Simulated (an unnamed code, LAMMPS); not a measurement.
# Amorphous Ga2O3 (100 atoms) in motion, part 3 of 3

How do the atoms of amorphous Ga2O3 (100 atoms) move, and what local order do they keep?

unnamed code; Kohn-Sham DFT, PBE, PAW (set soft_2), plane waves.

The cell: 40 Ga and 60 O. The quench rate of 200 K/ps is orders of magnitude faster than experiment. The network of bonds at the start is that of the classical potential that made the cell. Sampling is at Γ alone, for a cell whose shortest periodic width is 10 Å.

So far. Step 4 (Dynamics at 300 K): Over the second half of 186 fs the temperature averages 304 K, rising from about 287 to 318 K (means over the first and last quarter of that half). The conserved energy stays within 0.035 meV/atom, peak to peak. From first frame to last Ga has the largest mean square displacement, 0.083 Å² at the end; the farthest move is 0.74 Å. The count of bonds goes from 228 in the first frame to 214 in the last, by one set of cutoffs: 16 pairs passed out of them and 2 came within.

## 6. Single point at the last frame

The last frame is solved again with fuller output, to read the electronic structure of a thermally displaced geometry.

input.yaml reads:

```yaml
crystal:
  lattice:
    - [10.05578, 0.0, 0.0]
    - [0.0, 10.05578, 0.0]
    - [0.0, 0.0, 10.05578]
  atoms:
    - { symbol: Ga, position: [0.55366, 0.07863, 0.0307] }
    - { symbol: Ga, position: [0.78771, 0.87396, 0.64438] }
    - { symbol: Ga, position: [0.93118, 0.33928, 0.68056] }
    - { symbol: Ga, position: [0.51797, 0.48641, 0.03306] }
    - { symbol: Ga, position: [0.74911, 0.55229, 0.75963] }
    - { symbol: Ga, position: [0.99213, 0.11137, 0.90904] }
    - { symbol: Ga, position: [0.44482, 0.32331, 0.81075] }
    - { symbol: Ga, position: [0.28815, 0.72634, 0.40945] }
    - { symbol: Ga, position: [0.9898, 0.47598, 0.01005] }
    - { symbol: Ga, position: [0.16282, 0.82932, 0.13683] }
    - { symbol: Ga, position: [0.50953, 0.95252, 0.60031] }
    - { symbol: Ga, position: [0.69884, 0.11559, 0.77278] }
    - { symbol: Ga, position: [0.75791, 0.32034, 0.96329] }
    - { symbol: Ga, position: [0.80911, 0.33242, 0.27106] }
    - { symbol: Ga, position: [0.81426, 0.10706, 0.42887] }
    - { symbol: Ga, position: [0.02804, 0.07428, 0.64762] }
    - { symbol: Ga, position: [0.0299, 0.53983, 0.30854] }
    - { symbol: Ga, position: [0.58459, 0.69281, 0.4016] }
    - { symbol: Ga, position: [0.34413, 0.15899, 0.58695] }
    - { symbol: Ga, position: [0.27959, 0.03861, 0.89958] }
    - { symbol: Ga, position: [0.95651, 0.78868, 0.89947] }
    - { symbol: Ga, position: [0.243, 0.61531, 0.91367] }
    - { symbol: Ga, position: [0.11307, 0.24119, 0.15003] }
    - { symbol: Ga, position: [0.76625, 0.64938, 0.16224] }
    - { symbol: Ga, position: [0.98951, 0.82549, 0.39808] }
    - { symbol: Ga, position: [0.30162, 0.45197, 0.51269] }
    - { symbol: Ga, position: [0.86334, 0.92651, 0.14876] }
    - { symbol: Ga, position: [0.21926, 0.84444, 0.68967] }
    - { symbol: Ga, position: [0.44699, 0.63814, 0.6685] }
    - { symbol: Ga, position: [0.07945, 0.58987, 0.64044] }
    - { symbol: Ga, position: [0.44862, 0.79828, 0.12661] }
    - { symbol: Ga, position: [0.81812, 0.57417, 0.48723] }
    - { symbol: Ga, position: [0.07299, 0.28521, 0.43473] }
    - { symbol: Ga, position: [0.29687, 0.51571, 0.21137] }
    - { symbol: Ga, position: [0.42889, 0.25238, 0.27598] }
    - { symbol: Ga, position: [0.18314, 0.33, 0.85599] }
    - { symbol: Ga, position: [0.64978, 0.77681, 0.90913] }
    - { symbol: Ga, position: [0.59125, 0.00389, 0.34069] }
    - { symbol: Ga, position: [0.2433, 0.00851, 0.36071] }
    - { symbol: Ga, position: [0.61476, 0.32595, 0.56313] }
    - { symbol: O, position: [0.14315, 0.41732, 0.1149] }
    - { symbol: O, position: [0.0656, 0.94514, 0.26283] }
    - { symbol: O, position: [0.16914, 0.18052, 0.97977] }
    - { symbol: O, position: [0.97667, 0.9618, 0.00841] }
    - { symbol: O, position: [0.97976, 0.23518, 0.27153] }
    - { symbol: O, position: [0.70619, 0.57586, 0.32871] }
    - { symbol: O, position: [0.94311, 0.28237, 0.00051] }
    - { symbol: O, position: [0.35538, 0.99109, 0.69345] }
    - { symbol: O, position: [0.15573, 0.13182, 0.50863] }
    - { symbol: O, position: [0.19492, 0.41465, 0.35948] }
    - { symbol: O, position: [0.5293, 0.11841, 0.20799] }
    - { symbol: O, position: [0.55195, 0.19218, 0.67381] }
    - { symbol: O, position: [0.69775, 0.26221, 0.41304] }
    - { symbol: O, position: [0.58233, 0.63851, 0.80702] }
    - { symbol: O, position: [0.35762, 0.63522, 0.06946] }
    - { symbol: O, position: [0.91031, 0.42493, 0.40709] }
    - { symbol: O, position: [0.91921, 0.21066, 0.54358] }
    - { symbol: O, position: [0.03535, 0.22711, 0.77118] }
    - { symbol: O, position: [0.81702, 0.75013, 0.78504] }
    - { symbol: O, position: [0.33661, 0.72029, 0.79493] }
    - { symbol: O, position: [0.47204, 0.77694, 0.54322] }
    - { symbol: O, position: [0.3342, 0.44647, 0.90923] }
    - { symbol: O, position: [0.41289, 0.58982, 0.35734] }
    - { symbol: O, position: [0.2831, 0.909, 0.01829] }
    - { symbol: O, position: [0.6666, 0.01264, 0.51027] }
    - { symbol: O, position: [0.00311, 0.65579, 0.46779] }
    - { symbol: O, position: [0.25537, 0.16683, 0.25701] }
    - { symbol: O, position: [0.80291, 0.7915, 0.02718] }
    - { symbol: O, position: [0.29397, 0.2565, 0.73064] }
    - { symbol: O, position: [0.16293, 0.6601, 0.27318] }
    - { symbol: O, position: [0.71524, 0.13333, 0.96439] }
    - { symbol: O, position: [0.77659, 0.03931, 0.26293] }
    - { symbol: O, position: [0.12895, 0.99319, 0.78814] }
    - { symbol: O, position: [0.90176, 0.52217, 0.65983] }
    - { symbol: O, position: [0.42737, 0.15235, 0.92138] }
    - { symbol: O, position: [0.06499, 0.75283, 0.74128] }
    - { symbol: O, position: [0.09821, 0.70268, 0.00901] }
    - { symbol: O, position: [0.18455, 0.87058, 0.49765] }
    [... 16 atom lines left out ...]
    - { symbol: O, position: [0.91109, 0.52686, 0.16542] }
    - { symbol: O, position: [0.65571, 0.50261, 0.58524] }
    - { symbol: O, position: [0.75989, 0.29406, 0.739] }
    - { symbol: O, position: [0.42687, 0.46363, 0.65435] }
    - { symbol: O, position: [0.54532, 0.89664, 0.00621] }
    - { symbol: O, position: [0.42767, 0.38985, 0.16809] }
kpoints:
  mp_grid: { grid: [1, 1, 1] }
hamiltonian:
  xc: pbe
scf:
  occupations: { method: fixed }
output:
  forces: true
  stress: true
  populations: intrinsic
  dos:
    method: { smearing: { sigma: 0.1 } }
    de: 0.1
    projected: { site_lists: { Ga: [Ga], O: [O] } }
  eigenvalues: true
  write_density: true
  write_potential: true
  volumetric_format: npy
```

Started as:

```sh
$ dft run input.yaml --threads 4 --pin off --max-ram 8192MiB --backend cpu --events-out ev --progress --plain --runs-dir out
```

Numbers of over 12 decimals in the logs are rounded to 6 here.

What it wrote:

```text
[...]
Crystal: 100 atoms, lattice volume = 1016.828 Å³
Basis set: ecut = 420 eV, 19933 PW (Γ), exchange–correlation on 144×144×144 points (8 copies of the dense FFT grid, shifted against one another)
Bands: 540, of which v1, the nominal top of the filled ones, is band 440 counted from 1 (439 counted from 0)
Symmetry: 1 space group operations
[...]
k-points: 1
[...]
SCF iter   1: F=—  HF=-185378.874648 eV  |F-HF|=—  |Δ(HF+E_count)|=         —  Δρ=2.76e-3  dr2=9.43e-2  ethr=1.77e-3  ⟨swp⟩=5.0  Hψ=1616  notcnv=0  defer=98
[...]
SCF iter  10: F=-185378.862571 eV  HF=-185378.862571 eV  |F-HF|=5.36e-9  |Δ(HF+E_count)|=   2.18e-9  Δρ=9.12e-7  dr2=9.04e-9  ethr=1.14e-11  ⟨swp⟩=8.0  Hψ=3177  notcnv=0
SCF 1 converged in 10 iterations: F = -185378.862571 eV  dr2 = 9.04e-9
[...]
SCF converged after 10 iterations
Free energy (F): -185378.862571 eV
[...]
Internal energy: -185378.862571 eV  (E = F + TS)
E sigma→0 (E₀):  -185378.862571 eV
Fermi energy:    9.125464 eV
[...]
--- Forces (eV/Å), atoms counted from 1 ---
  atom   1  Ga    -0.30396252     0.53790213    -0.14631106
  atom   2  Ga     0.31263654     0.09931984     0.04461400
  atom   3  Ga    -0.78519249     0.75728499    -0.90367369
  atom   4  Ga    -0.26131920     0.31210750     0.70076758
  atom   5  Ga    -1.94287234     0.80670155     0.02735970
  atom   6  Ga    -0.58182871     0.40442969     0.56134650
  atom   7  Ga     0.84865955    -0.12428547    -0.44835304
  atom   8  Ga    -0.10768566     0.50372819     0.18885889
  atom   9  Ga    -0.05857682     0.13264030    -1.25565007
  atom  10  Ga    -0.20972774     0.25052250     0.33534629
  atom  11  Ga     0.09938421    -0.40788359     0.56070704
  atom  12  Ga     0.43559993     0.04023937     0.19589196
  atom  13  Ga     0.07881242     0.51691085    -0.18161048
  atom  14  Ga    -0.22927251     1.12669716     0.18415516
[...]
atom  99  O      0.27405660     0.04655784    -0.21408430
  atom 100  O     -0.05182760     1.14658952    -0.80716441
  max |Σ_I F_I| component: 1.35e-5 eV/Å
--- Stress (GPa, compression-positive) ---
       12.530704      -0.795397      -2.136905
       -0.795397      10.598960       0.132741
       -2.136906       0.132741      10.224778
  P = ⅓ Tr σ = 11.1181 GPa (111.181 kbar)
--- Band table (eV) ---
[...]
--- intrinsic populations: 100 sites ---
  site symbol       q [e]
     0     Ga     11.9490
     1     Ga     11.9786
     2     Ga     11.9623
[...]
99      O      6.6789
  spilling = -0.000000 (of n_electrons = 880.000000)
```

It took 61 s on 4 threads of Arm Neoverse N1, shared host; peak memory 1.7 GiB.

The run gave:

| Item | Value |
| --- | --- |
| free energy | -185378.8626 eV |
| free energy per atom | -1853.7886 eV/atom |
| SCF cycles | 10 |
| pressure | 11.12 GPa |
| r.m.s. force component | 0.5938 eV/Å |
| longest force | 2.107 eV/Å |
| Fermi energy | 9.125 eV |
| gap (highest filled to lowest empty level) | 1.673 eV |

Neighbours are counted within 2.50 Å (O-Ga), the cutoffs taken from the dynamics.

Length of the force by element and coordination:

```
element  coordination  atoms  mean length of the force (eV/Å)  spread  least  most
     Ga           all     40                            0.965   0.458  0.331  2.11
     Ga             4      2                             1.21   0.570  0.635  1.78
     Ga             5     22                             1.08   0.494  0.428  2.11
     Ga             6     16                            0.779   0.299  0.331  1.68
      O           all     60                            0.904   0.431  0.251  1.84
      O             3     26                             1.00   0.496  0.262  1.84
      O             4     34                            0.829   0.355  0.251  1.71
```

Intrinsic-atomic-orbital charges by element and coordination:

```
element  coordination  atoms  mean charge (e)  spread   least    most
     Ga           all     40             1.02  0.0221   0.981    1.08
     Ga             4      2             1.06   0.013    1.05    1.08
     Ga             5     22             1.03  0.0175   0.981    1.05
     Ga             6     16             1.01  0.0221   0.981    1.07
      O           all     60           -0.682  0.0194  -0.720  -0.646
      O             3     26           -0.691  0.0168  -0.720  -0.661
      O             4     34           -0.675  0.0185  -0.719  -0.646
```

Density of states as counts of states in windows of 1 eV (from the Fermi level), total and the larger projections:

```
from (eV)  to (eV)  total   O p  Ga p   O s   Ga d
      -18      -17   58.9   0.3   7.6  43.1    6.4
      -17      -16    5.5   0.0   0.6   4.0    0.7
      -16      -14    0.0   0.0   0.0   0.0    0.0
      -14      -13  277.8   5.3   0.9   1.1  270.1
      -13      -12  117.3   1.5   1.3   6.1  107.9
      -12      -11    4.9   0.1   0.1   0.6    4.0
      -11       -8    0.0   0.0   0.0   0.0    0.0
       -8       -7   15.0   9.0   0.8   0.3    0.4
       -7       -6   29.7  18.3   2.1   1.1    0.7
       -6       -5   33.8  22.2   3.9   1.7    0.8
       -5       -4   48.2  35.0   7.5   1.9    1.0
       -4       -3   47.4  37.7   6.4   1.1    0.9
       -3       -2   58.6  50.0   5.3   1.0    1.1
       -2       -1   71.5  65.7   2.6   0.7    1.4
       -1        0   53.2  50.6   0.8   0.3    0.8
        0        1    2.6   2.5   0.0   0.0    0.0
        1        2    2.0   0.1   0.0   0.7    0.0
        2        4    0.0   0.0   0.0   0.0    0.0
        4        5   12.9   3.6   2.2   2.4    0.0
```

With fixed occupations the program's Fermi level is the highest filled level; weight inside the gap is the broadening of levels at its edges.

Between -20 and -18 eV lie 56 more states.

The levels nearest the highest filled one (over half full), pooled over k-points and spins:

```
level less the highest filled one (eV)  occupation
                                -0.424           2
                                -0.353           2
                                 -0.32           2
                                -0.244           2
                               -0.0286           2
                                     0           2
                                  1.67           0
                                  4.13           0
                                  4.25           0
                                  4.39           0
                                  4.46           0
                                  4.52           0
```

Valence density in the bc plane at fractional x = 0.429, with atoms of Ga and O within 0.2 Å of it. It is the smooth field of the valence electrons, not physical close to the nuclei.

Ten steps, logarithmic in the rise over the least value, from '0' (0 e/Å³) to '9' (30 e/Å³), each cell a mean:
```
0124542000011110000000000000
0135663100111110000000000000
0125653123211100000000000000
0012321368521000000010000000
0000001389621000001111000000
1000001256411100011111000001
2100000111123322255310000012
3210010000136653489620000123
2111111000136653377421110122
1111211000023431122223321122
1111111111111110001135531111
3331111344210000000124431012
5652102566410000100012210013
5653102465310012331100000013
3431001233100024653100000002
1110013321000025663100000000
0000137962100013442100000000
0001138973221001110000011000
0011124533453100000001111000
0001111124665210000013542000
0000000013564210111126973100
0000000001332111122225862100
0000000000011111222212321100
0011210000001111111100000000
```
Columns run along b (10.1 Å), rows up along c (10.1 Å). Atoms in or near the plane, at fractional coordinates: Ga at (0.32, 0.81), Ga at (0.64, 0.67), Ga at (0.80, 0.13), Ga at (0.25, 0.28), O at (0.59, 0.36), O at (0.15, 0.92), O at (0.31, 0.46), O at (0.04, 0.44), O at (0.46, 0.65), O at (0.39, 0.17).

Electrostatic potential energy in the bc plane at fractional x = 0.429, with atoms of Ga and O within 0.2 Å of it. With pseudopotentials it is smooth inside the atoms' cores, unlike the true potential.

Ten even steps from '_' (-29 eV) to '@' (15 eV), each cell a mean:
```
@@@@%%==..==@@@@@@@@@@@@%%%%%%%%@@@@@@@@@@@@@@@@@@@@@@@@
@@@@**______**@@%%%%%%%%%%%%@@@@@@@@@@@@@@@@@@@@@@@@@@@@
@@@@%%::__::####++==++##%%@@@@@@@@@@@@@@@@@@@@@@@@@@@@@@
@@@@@@%%##%%##==------++%%@@@@@@@@@@@@@@@@@@@@@@@@@@@@@@
@@@@@@@@@@@@##==--==--++%%@@@@@@@@@@@@@@@@@@@@@@@@@@@@@@
@@@@@@@@@@@@%%++----==**%%@@@@@@%%****##%%@@@@@@@@@@@@@@
%%@@@@@@@@@@%%##****##%%**++####++==--==##%%@@@@@@@@@@%%
##%%@@%%%%%%%%%%%%%%@@++____::**======--++%%@@@@@@%%%%##
##%%%%##**##%%%%@@@@@@++____..**==------**%%@@@@%%##**++
**%%##**++++##%%@@@@@@%%++==**%%**====**##****%%%%**++++
##%%%%##****%%%%%%@@@@@@@@@@@@@@%%%%%%%%**....**%%##****
**++##%%%%%%%%**--==%%@@@@%%@@@@@@@@@@@@##----##@@%%%%%%
..__::##@@@@%%::____==@@@@@@@@@@@@@@@@@@%%%%%%@@@@@@@@##
____..##@@@@%%--____**@@@@@@@@%%**##%%@@%%@@@@@@@@@@@@##
++--**@@@@%%%%##++**%%@@@@@@@@==____**%%%%@@@@@@@@@@@@@@
@@@@@@@@%%**====++##%%@@@@@@%%::____++@@@@@@@@@@@@@@@@@@
@@@@@@@@##==------++%%@@@@@@@@##==++%%@@@@@@@@@@@@@@@@@@
@@@@@@@@##==--==--==##%%@@@@@@@@@@@@@@@@@@@@@@@@@@@@@@@@
@@@@@@@@%%++==--==++--::**%%@@@@@@@@@@@@%%##**##%%@@@@@@
@@@@@@@@@@%%##**##==____..%%%%@@@@@@@@%%**==--==++%%@@@@
@@@@@@@@@@@@@@@@@@**..__--%%%%%%@@@@@@%%++--==--==##@@@@
@@@@@@@@@@@@@@@@@@@@##**######%%%%%%%%%%++------==##@@@@
@@%%%%@@@@@@@@@@@@@@@@%%##****##%%%%%%%%##++==++##%%@@@@
@@%%%%%%@@@@@@@@@@@@@@%%##****##%%@@@@@@@@%%%%%%@@@@@@@@
```
Columns run along b (10.1 Å; values clipped at the 3rd and 97th percentile), rows up along c (10.1 Å). Atoms in or near the plane, at fractional coordinates: Ga at (0.32, 0.81), Ga at (0.64, 0.67), Ga at (0.80, 0.13), Ga at (0.25, 0.28), O at (0.59, 0.36), O at (0.15, 0.92), O at (0.31, 0.46), O at (0.04, 0.44), O at (0.46, 0.65), O at (0.39, 0.17).

Mean intrinsic-atomic-orbital charges: Ga +1.02, O -0.68 e.

Local excerpt of 13 atoms (numbers count through the whole input) about Ga1, which has 4 bonded neighbours where the commonest count for Ga is 5; x, y, z are measured from there.

```
atom      x      y      z  distance (Å)  bonds  intrinsic-atomic-orbital charge (e)     Fx     Fy  Fz (eV/Å)
 Ga1   0.00   0.00   0.00          0.00      4                                 1.05  -0.30   0.54      -0.15
 O75  -1.27   0.74  -1.10          1.84      3                                -0.70   0.34  -0.18       0.36
 O71   1.62   0.55  -0.67          1.84      3                                -0.69  -0.06  -0.56      -0.82
 O51  -0.24   0.40   1.78          1.84      3                                -0.68   0.13  -0.30      -0.15
 O99  -0.08  -1.83  -0.25          1.85      3                                -0.68   0.27   0.05      -0.21
Ga12   1.46   0.37  -2.59          3.00      5                                 1.01   0.44   0.04       0.20
Ga20  -2.76  -0.40  -1.32          3.08      5                                 1.04   0.76   1.14      -0.74
Ga31  -1.06  -2.82   0.96          3.16      6                                 1.04   0.01  -0.38       0.46
 O64  -2.72  -1.71  -0.12          3.21      3                                -0.72   0.08  -1.02       1.07
Ga38   0.38  -0.75   3.12          3.23      5                                 1.04  -0.29   0.14      -1.16
Ga13   2.05   2.43  -0.68          3.25      6                                 0.99   0.08   0.52      -0.18
 O72   2.24  -0.40   2.34          3.26      3                                -0.68  -0.31   0.50      -0.19
Ga35  -1.25   1.75   2.47          3.27      4                                 1.08  -1.08  -0.94       1.05
```

The column of bonds counts only the pairs O-Ga within 2.50 Å; other neighbours, such as metal atoms beside each other in a compound, aren't counted, and periodic images can show an atom twice.

## 7. Outcome

* mean temperature, second half: 304.4 K
* temperature swing, second half: 19.26 K
* slope of the conserved energy against time, by least squares: 0.0139 meV/atom/ps
* free energy per atom: -1853.7886 eV/atom
* pressure: 11.12 GPa
* r.m.s. force component: 0.5938 eV/Å
* gap (highest filled to lowest empty level): 1.673 eV
* wall time of the 3 DFT runs: 56 min

In words: Over the second half of 186 fs the temperature averages 304 K, rising from about 287 to 318 K (means over the first and last quarter of that half). The conserved energy stays within 0.035 meV/atom, peak to peak. The count of bonds goes from 228 in the first frame to 214 in the last, by one set of cutoffs: 16 pairs passed out of them and 2 came within. The run spans 0.19 ps, too short for its means to be equilibrium values. By these cutoffs 55 % of Ga atoms have 5 and 57 % of O atoms have 4 bonded neighbours. 0 % of the oxygens bridge two formers (Ga) and 0 % are non-bridging; 43 % join three; 57 % join four. Between filled and empty levels lie 1.67 eV (at Γ alone); a semilocal functional tends to put such gaps too low. In a disordered cell it changes from sample to sample, and tail or defect levels can set it.

What to keep in mind: The network of bonds at the start is that of the classical potential that made the cell; in DFT 16 of its 228 bonded pairs passed out of the cutoffs and 2 came within them. The pressure of 11 GPa is that of one thermal frame at a volume set beforehand, without the kinetic term.

Calculation beside experiment:

```
   quantity  measured  this cell  difference        method of the measurement
optical gap   4.98 eV    1.67 eV    -3.31 eV  UV-vis transmittance, Tauc plot
```

The network comes from the model that made the cell; in DFT 16 of its 228 bonded pairs passed out of the cutoffs and 2 came within them. An optical gap and a spacing of Kohn–Sham levels are different quantities.

[Logs are printed without paths, hosts, clocks, repeated set-up lines and the standing remarks that a program may print on its own settings, such as how far it seeks lower states.]

[Hosts, paths, dates, database ids (printed as entryN), source tags and the programs' standing remarks are cut or masked in the printed files.]
